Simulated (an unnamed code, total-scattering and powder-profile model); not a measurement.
# A powder scan of AlCl2F

Simulated profile: kinematic lines, pseudo-Voigt shape with a Gaussian part from the instrument and a Lorentzian part 0.9λ/(D cos θ) + 4ε tan θ from the sample; no absorption or asymmetry.

Set-up: Cu Kα1+Kα2 X-rays, λ = 1.5406 Å (Kα1); 5° to 45° in steps of 0.02°; instrument width H² = U tan²θ + V tan θ + W with U = 0.012, V = -0.00536, W = 0.00742 deg²; strongest peak 30000 counts, Poisson noise, background 2 % of it at low angle. The phase is pure AlCl2F. A made-up structure: cell and coordinates come from a r2SCAN relaxation of a made-up starting structure. Peaks picked from the smoothed scan:

```tsv
2θ (°)	height	FWHM (°)
14.414	100.0	0.122
18.362	29.2	0.128
19.194	23.4	0.130
20.355	0.6	0.125
24.087	1.0	0.146
26.146	20.6	0.148
29.052	11.3	0.156
30.317	2.0	0.123
30.627	2.0	0.150
31.567	10.3	0.161
33.070	2.0	0.159
34.256	21.6	0.167
35.055	3.3	0.167
36.283	29.1	0.177
37.206	3.2	0.176
38.126	40.1	0.183
41.361	3.0	0.198
43.471	3.6	0.224
44.189	0.9	0.190
```

Picked widths are read at half the prominence, so those of peaks with close neighbours or at the end of the range are artefacts. Each line has a Kα2 partner, which isn't picked apart here.

**Task.** Index the well-separated peaks and refine the cell.

On monoclinic axes (1/d² = h²a*² + k²b*² + l²c*² + 2hl a*c* cos β*) the peaks free of neighbours at other d are 14.414° = 001, 18.362° = 110, 19.194° = 020, 26.146° = 111, 29.052° = 002, 31.567° = 200, 33.070° = 130, 34.256° = 1 3 -1, 35.055° = 022, 36.283° = 2 0 -2, 37.206° = 220, 38.126° = 131. Least squares on the picked positions gives a = 5.9234 Å, b = 9.2436 Å, c = 6.4234 Å, β = 107.02°, r.m.s. 0.0035° in 2θ. The other picked peaks are weak, overlap or lie at the end of the range, and are left out of the fit. Where Kα1 and Kα2 aren't resolved the maximum lies above the Kα1 position, which biases the cell low.

The simulation used a = 5.9252 Å, b = 9.2465 Å, c = 6.4260 Å, β = 107.01° in C2/m, with crystallites of 200 nm and microstrain 0.0002; 24 lines above 0.2 % of the strongest lie in the range and 19 maxima were picked. The fitted edges miss the true ones by up to 0.0029 Å.

All indices obey h+k=2n, so the lattice is C-centred (C). The space group sets no further condition on zones or rows. Absences alone leave C2, Cm and C2/m; intensities must choose among them.

Cost of the run (unnamed code, cell relaxation, r2SCAN, AlCl2F, 8 atoms, k-mesh 6×6×5, cutoff 500 eV): 29 s of wall time on 4 threads of AMD EPYC 9B45 (Zen 5), shared host.

[Logs are printed without paths, hosts, clocks, repeated set-up lines and the standing remarks that a program may print on its own settings, such as how far it seeks lower states.]

[A formula made up here can match a known compound.]
